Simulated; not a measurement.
# The 1T-NiTe2 bilayer (AA) between two gates, part 3 of 3

How do the bands of the 1T-NiTe2 bilayer (AA) follow a displacement field between two gates?

Plane-wave DFT, PBE-D3(BJ), built-in PAW.

So far. Step 6 (Gated layer, displacement field 2.71 V/nm): Of the bands kept, 5 cross the Fermi level on this path.

## 7. Gated layer, displacement field 3.62 V/nm

Contents of input.yaml:

```yaml
crystal:
  lattice:
    - [3.7949016228, 0.0, 0.0]
    - [-1.8974508114, 3.2864812102, 0.0]
    - [0.0, 0.0, 46.2098038971]
  atoms:
    - { symbol: Te, position: [0.6666666667, 0.3333333333, 0.4144142235] }
    - { symbol: Ni, position: [0.0, 0.0, 0.4439017766] }
    - { symbol: Te, position: [0.3333333333, 0.6666666667, 0.4722791804] }
    - { symbol: Te, position: [0.6666666667, 0.3333333333, 0.5277208196] }
    - { symbol: Ni, position: [0.0, 0.0, 0.5560982234] }
    - { symbol: Te, position: [0.3333333333, 0.6666666667, 0.5855857765] }
  periodic: [true, true, false]
  symmetry: { detect: true }
kpoints:
  mp_grid: { grid: [24, 24, 1] }
  band_path:
    path: [[0, 0, 0], [0.5, 0, 0], [0.33333333, 0.33333333, 0], [0, 0, 0]]
    npoints: 16
hamiltonian:
  xc: pbe
  dispersion: d3bj
scf:
  occupations: { method: fermi_dirac, width: 0.02585 }
  convergence: { dr2_threshold: 1.0e-10 }
output:
  forces: true
  eigenvalues: true
  dos: { projected: true, e_range: [-3, 3], de: 0.01 }
  write_potential: true
  write_density: true
  volumetric_format: npy
  elf: true
external_charges:
  - { charge: 0, barrier: 10, axis: 3, height: 30.56, sigma: 0.25 }
  - { charge: -0.024944, axis: 3, height: 32.06, sigma: 0.5 }
  - { charge: 0, barrier: 10, axis: 3, height: 15.65, sigma: 0.25 }
  - { charge: 0.024944, axis: 3, height: 14.15, sigma: 0.5 }
```

Launch:

```
$ dft run input.yaml --threads 4 --pin off --max-ram 16384MiB --backend cpu --events-out ev --progress --plain --runs-dir out
```

Numbers of over 12 decimals in the logs are rounded to 6 here.

What it wrote:

```text
[...]
Crystal: 6 atoms, lattice volume = 576.323 Å³
Basis set: ecut = 420 eV, 11243 PW (Γ), exchange–correlation on 54×54×640 points (8 copies of the dense FFT grid, shifted against one another)
Bands: 60, of which v1, the nominal top of the filled ones, is band 50 counted from 1 (49 counted from 0)
Symmetry: 6 space group operations
k-points: 61 of 576 (time reversal used)
[...]
--- Band table (eV; the first three rows and the last of 61) ---
  k-point 0: bands = [... 46 lower, -4.4652, -4.0749, -4.0749, -3.2773, -3.1335, -3.1335, -2.7768, -2.7768, ... 6 higher]
  k-point 1: bands = [... 46 lower, -4.5206, -4.2210, -4.1157, -3.2900, -3.1889, -3.1445, -2.8795, -2.7668, ... 6 higher]
  k-point 2: bands = [... 46 lower, -4.6690, -4.5906, -4.2365, -3.6480, -3.2078, -3.1772, -2.9988, -2.7425, ... 6 higher]
  k-point 60: bands = [... 46 lower, -6.2587, -6.2577, -6.0409, -6.0264, -4.5898, -4.5780, -3.1929, -3.1819, ... 6 higher]
[key lines of the parts left out:]
SCF converged after 14 iterations
Free energy (F): -39602.703624 eV
Fermi energy:    -4.463663 eV
```

It took 2.4 min on 4 threads of Arm Neoverse V1, shared host; peak memory 2.2 GiB; 9.3 min of CPU time.

Running mean over a fixed 2.7 Å (it still follows the layers) of the planar mean; beyond a gate it holds the 10 eV model barrier. Table of electron's electrostatic potential energy less the Fermi level by z:

| z (Å) | electron's electrostatic potential energy less the Fermi level (eV) |
| --- | --- |
| 4 | 13.1 |
| 6 | 13.1 |
| 8 | 13.1 |
| 10 | 13.1 |
| 12 | 13.1 |
| 14 | 13.2 |
| 16 | 7.49 |
| 18 | 1.43 |
| 20 | -5.21 |
| 22 | -2.77 |
| 24 | -2.17 |
| 26 | -5.27 |
| 28 | 1.14 |
| 30 | 7.91 |
| 32 | 15.4 |
| 34 | 15.8 |
| 36 | 15.8 |
| 38 | 15.8 |
| 40 | 15.8 |
| 42 | 15.8 |

There is no gap.

## 8. Gated layer, displacement field -1.81 V/nm

Edit input.yaml of step 7 so:

```diff
@@ -35,4 +35,4 @@
   - { charge: 0, barrier: 10, axis: 3, height: 30.56, sigma: 0.25 }
-  - { charge: -0.024944, axis: 3, height: 32.06, sigma: 0.5 }
+  - { charge: 0.012472, axis: 3, height: 32.06, sigma: 0.5 }
   - { charge: 0, barrier: 10, axis: 3, height: 15.65, sigma: 0.25 }
-  - { charge: 0.024944, axis: 3, height: 14.15, sigma: 0.5 }
+  - { charge: -0.012472, axis: 3, height: 14.15, sigma: 0.5 }
```

What it wrote:

```text
[...]
Crystal: 6 atoms, lattice volume = 576.323 Å³
Basis set: ecut = 420 eV, 11243 PW (Γ), exchange–correlation on 54×54×640 points (8 copies of the dense FFT grid, shifted against one another)
Bands: 60, of which v1, the nominal top of the filled ones, is band 50 counted from 1 (49 counted from 0)
Symmetry: 6 space group operations
k-points: 61 of 576 (time reversal used)
[...]
--- Band table (eV; the first three rows and the last of 61) ---
  k-point 0: bands = [... 46 lower, -4.4586, -4.0684, -4.0684, -3.2700, -3.1269, -3.1269, -2.7704, -2.7704, ... 6 higher]
  k-point 1: bands = [... 46 lower, -4.5140, -4.2145, -4.1091, -3.2832, -3.1818, -3.1379, -2.8731, -2.7604, ... 6 higher]
  k-point 2: bands = [... 46 lower, -4.6624, -4.5842, -4.2300, -3.6414, -3.2012, -3.1707, -2.9919, -2.7360, ... 6 higher]
  k-point 60: bands = [... 46 lower, -6.2519, -6.2514, -6.0309, -6.0237, -4.5803, -4.5744, -3.1837, -3.1782, ... 6 higher]
[key lines of the parts left out:]
SCF converged after 15 iterations
Free energy (F): -39602.726347 eV
Fermi energy:    -4.457084 eV
```

Elapsed: 2.4 min, on 4 threads; peak memory 2.2 GiB; 9.3 min of CPU time.

There is no gap.

## 9. The series together

This step: plane-wave DFT, PBE-D3(BJ), built-in PAW; response to a displacement field between two gates.

The potential behind each gate is read from every run and counted from the uncharged case.

This step gave:

```yaml
electrostatic_distance_between_the_gates: 7.276 Å
geometric_distance_between_the_gates: 17.91 Å
```

Electron's potential behind the upper gate less behind the lower, less the value without field. The step of the electron's potential energy between the gates by displacement field D/eps0:

| displacement field D/eps0 (V/nm) | step of the electron's potential energy between the gates (eV) |
| --- | --- |
| -1.81 | -1.32 |
| 0.00 | 0 |
| 0.90 | 0.658 |
| 1.81 | 1.32 |
| 2.71 | 1.97 |
| 3.62 | 2.63 |

By hand: 3.62 V/nm over the 17.91 Å between the sheets would give 6.48 V in vacuum; the run has 2.63 V, as over 7.28 Å.

## 10. Varying the input

This step: plane-wave DFT, PBE-D3(BJ), built-in PAW.

A run with a changed input: it repeats the earlier run at 0.905 V/nm with scf.eigensolver.kind to davidson and basis.precision to f64.

input.yaml, the sections that differ from step 8:

```yaml
scf:
  occupations: { method: fermi_dirac, width: 0.02585 }
  convergence: { dr2_threshold: 1.0e-10 }
  eigensolver: { kind: davidson }
output:
  forces: true
  eigenvalues: true
  write_potential: true
  write_density: true
  volumetric_format: npy
external_charges:
  - { charge: 0, barrier: 10, axis: 3, height: 30.56, sigma: 0.25 }
  - { charge: -0.006236, axis: 3, height: 32.06, sigma: 0.5 }
  - { charge: 0, barrier: 10, axis: 3, height: 15.65, sigma: 0.25 }
  - { charge: 0.006236, axis: 3, height: 14.15, sigma: 0.5 }
basis:
  precision: f64
# crystal, kpoints, hamiltonian: as in step 8
```

What it wrote:

```text
[...]
Crystal: 6 atoms, lattice volume = 576.323 Å³
Basis set: ecut = 420 eV, 11243 PW (Γ), exchange–correlation on 54×54×640 points (8 copies of the dense FFT grid, shifted against one another)
Bands: 60, of which v1, the nominal top of the filled ones, is band 50 counted from 1 (49 counted from 0)
Symmetry: 6 space group operations
k-points: 61 of 576 (time reversal used)
[...]
SCF iter  17: F=-39602.732028 eV  HF=-39602.732028 eV  |F-HF|=1.04e-8  |Δ(HF+E_count)|=   2.10e-8  Δρ=9.29e-8  dr2=5.04e-11  ethr=3.12e-12 (applied; sched 1.00e-12)  ⟨swp⟩=2.9  Hψ=6826  notcnv=1
SCF 1 converged in 17 iterations: F = -39602.732028 eV  dr2 = 5.04e-11
  Residual-converged pass: ⟨swp⟩=10.1  Hψ=19996  notcnv=0  max |occ|·‖R‖ = 1.0e-8 eV (tolerance 1.0e-8 eV)  dr2=7.00e-11  dr2_onsite=3.18e-11  max |Δocc| = 6.5e-10
[...]
SCF converged after 17 iterations
Free energy (F): -39602.732028 eV
[...]
Internal energy: -39602.722797 eV  (E = F + TS)
E sigma→0 (E₀):  -39602.727412 eV
Entropy (-TS):   -0.009232 eV (-1.539 meV/atom)
Fermi energy:    -4.455480 eV
[...]
--- Forces (eV/Å), atoms and charges each counted from 1 ---
  atom   1  Te    -0.00000000    -0.00000000    -0.01706910
  atom   2  Ni    -0.00000000    -0.00000000     0.00914624
  atom   3  Te     0.00000000     0.00000000     0.03987227
  atom   4  Te    -0.00000000     0.00000000    -0.03263912
  atom   5  Ni    -0.00000000     0.00000000    -0.01186988
  atom   6  Te     0.00000000     0.00000000     0.01447673
  external charge   1     0.00000000     0.00000000     0.01720851
  external charge   2     0.00000000     0.00000000    -0.00028255
  external charge   3     0.00000000     0.00000000    -0.01912365
  external charge   4     0.00000000     0.00000000     0.00028159
  max |Σ_I F_I| component, the external charges' with the atoms': 1.04e-6 eV/Å
--- Band table (eV; the first three rows and the last of 61) ---
  k-point 0: bands = [... 46 lower, -4.4570, -4.0668, -4.0668, -3.2682, -3.1253, -3.1253, -2.7688, -2.7688, ... 6 higher]
  k-point 1: bands = [... 46 lower, -4.5123, -4.2129, -4.1075, -3.2816, -3.1801, -3.1363, -2.8716, -2.7589, ... 6 higher]
  k-point 2: bands = [... 46 lower, -4.6608, -4.5826, -4.2284, -3.6398, -3.1996, -3.1691, -2.9902, -2.7345, ... 6 higher]
  k-point 60: bands = [... 46 lower, -6.2502, -6.2499, -6.0276, -6.0240, -4.5772, -4.5743, -3.1808, -3.1780, ... 6 higher]
```

Wall time 3.2 min (4 threads); peak memory 1.6 GiB.

This step gave:

```yaml
energy_at_zero_smearing: -39602.7274 eV
potential_beyond_the_upper_barrier_and_gate_less_the_barrier_from_the_fermi_level: 4.785 eV
```

Electronic bands along the path, in eV, zero at the Fermi level:

| point | band 47 | band 48 | band 49 | band 50 | band 51 | band 52 | band 53 | band 54 |
| --- | --- | --- | --- | --- | --- | --- | --- | --- |
| Γ | 0.00 | 0.39 | 0.39 | 1.19 | 1.33 | 1.33 | 1.69 | 1.69 |
| halfway | -1.18 | -1.14 | -0.73 | -0.20 | -0.03 | 1.03 | 1.40 | 1.77 |
| M | -2.08 | -2.00 | -1.98 | -1.10 | 0.36 | 0.83 | 1.16 | 1.71 |
| halfway | -1.96 | -1.79 | -1.63 | -1.31 | 0.19 | 0.40 | 0.83 | 1.51 |
| K | -1.79 | -1.79 | -1.57 | -1.57 | -0.12 | -0.12 | 1.27 | 1.28 |
| halfway | -1.37 | -1.32 | -0.96 | -0.42 | 0.42 | 0.61 | 0.82 | 1.73 |
| Γ | 0.00 | 0.39 | 0.39 | 1.19 | 1.33 | 1.33 | 1.69 | 1.69 |

| quantity | this run | earlier run | difference |
| --- | --- | --- | --- |
| potential beyond the upper barrier and gate, less the barrier, from the Fermi level (eV) | 4.785 | 4.785 | 0 |

Nothing in the table moves by 0.01 in its unit. The run took 17 SCF cycles against 15.

Of the bands kept, 5 cross the Fermi level on this path.

## 11. A changed input

Another changed input: it repeats the earlier run at 0.905 V/nm with scf.eigensolver.kind to davidson, basis.precision to f64, scf.mixing.algorithm to anderson, scf.mixing.beta to 0.3 and scf.mixing.ndim to 4.

Edit input.yaml of step 10 so:

```diff
@@ -26,2 +26,3 @@
   eigensolver: { kind: davidson }
+  mixing: { algorithm: anderson, beta: 0.3, ndim: 4 }
 output:
```

What it wrote:

```text
[...]
Crystal: 6 atoms, lattice volume = 576.323 Å³
Basis set: ecut = 420 eV, 11243 PW (Γ), exchange–correlation on 54×54×640 points (8 copies of the dense FFT grid, shifted against one another)
Bands: 60, of which v1, the nominal top of the filled ones, is band 50 counted from 1 (49 counted from 0)
Symmetry: 6 space group operations
k-points: 61 of 576 (time reversal used)
[...]
SCF iter  21: F=-39602.732028 eV  HF=-39602.732028 eV  |F-HF|=8.38e-9  |Δ(HF+E_count)|=   2.87e-9  Δρ=1.44e-7  dr2=7.75e-11  ethr=3.05e-12 (applied; sched 1.00e-12)  ⟨swp⟩=2.2  Hψ=6757  notcnv=0
SCF 1 converged in 21 iterations: F = -39602.732028 eV  dr2 = 7.75e-11
[...]
SCF converged after 21 iterations
Stability not checked: this state was not tested for a lower state beside it, because the mixer in use, unlike msr1, does not test its closes by its own steps (another_mixer; see scf.mixing.algorithm and scf.lower_state_search)
Free energy (F): -39602.732028 eV
[...]
Internal energy: -39602.722797 eV  (E = F + TS)
E sigma→0 (E₀):  -39602.727412 eV
Entropy (-TS):   -0.009232 eV (-1.539 meV/atom)
Fermi energy:    -4.455478 eV
[...]
--- Forces (eV/Å), atoms and charges each counted from 1 ---
  atom   1  Te    -0.00000000    -0.00000000    -0.01706983
  atom   2  Ni    -0.00000000    -0.00000000     0.00914630
  atom   3  Te     0.00000000     0.00000000     0.03987283
  atom   4  Te    -0.00000000     0.00000000    -0.03263817
  atom   5  Ni     0.00000000     0.00000000    -0.01187138
  atom   6  Te     0.00000000     0.00000000     0.01447649
  external charge   1     0.00000000     0.00000000     0.01720850
  external charge   2     0.00000000     0.00000000    -0.00028255
  external charge   3     0.00000000     0.00000000    -0.01912365
  external charge   4     0.00000000     0.00000000     0.00028159
  max |Σ_I F_I| component, the external charges' with the atoms': 1.23e-7 eV/Å
--- Band table (eV; the first three rows and the last of 61) ---
  k-point 0: bands = [... 46 lower, -4.4570, -4.0668, -4.0668, -3.2682, -3.1253, -3.1253, -2.7688, -2.7688, ... 6 higher]
  k-point 1: bands = [... 46 lower, -4.5123, -4.2129, -4.1075, -3.2816, -3.1801, -3.1363, -2.8716, -2.7589, ... 6 higher]
  k-point 2: bands = [... 46 lower, -4.6608, -4.5826, -4.2284, -3.6398, -3.1996, -3.1691, -2.9902, -2.7345, ... 6 higher]
  k-point 60: bands = [... 46 lower, -6.2502, -6.2499, -6.0276, -6.0240, -4.5772, -4.5743, -3.1808, -3.1780, ... 6 higher]
```

Run time: 3.6 min. Hardware: 4 threads; peak memory 1.6 GiB; 14 min of CPU time.

Electronic bands along the path, in eV, zero at the Fermi level:

| point | band 47 | band 48 | band 49 | band 50 | band 51 | band 52 | band 53 | band 54 |
| --- | --- | --- | --- | --- | --- | --- | --- | --- |
| Γ | 0.00 | 0.39 | 0.39 | 1.19 | 1.33 | 1.33 | 1.69 | 1.69 |
| halfway | -1.18 | -1.14 | -0.73 | -0.20 | -0.03 | 1.03 | 1.40 | 1.77 |
| M | -2.08 | -2.00 | -1.98 | -1.10 | 0.36 | 0.83 | 1.16 | 1.71 |
| halfway | -1.96 | -1.79 | -1.63 | -1.31 | 0.19 | 0.40 | 0.83 | 1.51 |
| K | -1.79 | -1.79 | -1.57 | -1.57 | -0.12 | -0.12 | 1.27 | 1.28 |
| halfway | -1.37 | -1.32 | -0.96 | -0.42 | 0.42 | 0.61 | 0.82 | 1.73 |
| Γ | 0.00 | 0.39 | 0.39 | 1.19 | 1.33 | 1.33 | 1.69 | 1.69 |

| quantity | this run | earlier run | difference |
| --- | --- | --- | --- |
| potential beyond the upper barrier and gate, less the barrier, from the Fermi level (eV) | 4.785 | 4.785 | 0 |

Nothing in the table moves by 0.01 in its unit. The run took 21 SCF cycles against 15.

Of the bands kept, 5 cross the Fermi level on this path.

## 12. Summary of results

```
gap with uncharged gates                 : none
electrostatic distance between the gates : 7.28 Å
geometric distance between the gates     : 17.9 Å
gap at 3.62 V/nm                         : none
```

What this shows: The stack has no gap, with or without a field of 3.6 V/nm. The layers screen the field: the voltage is that of a vacuum gap 10.6 Å narrower than the real distance. The gates are charged sheets behind model barriers, not atoms. Gaps are the smaller of those on the path and on the mesh; band edges between these points would make them smaller still. The main runs have no spin polarisation; a magnetic state could lie lower and would change these results. Spin-orbit coupling is left out, which matters for the bands of elements this heavy.

[Logs are printed without paths, hosts, clocks, repeated set-up lines and the standing remarks that a program may print on its own settings, such as how far it seeks lower states.]

[Hosts, paths, dates, database ids (printed as entryN), source tags and the programs' standing remarks are cut or masked in the printed files.]

[Maps of the electrostatic potential energy from the program leave out the sawtooth potential of an applied field or a dipole correction, so their vacuum need not be flat; planar profiles and work functions include it.]
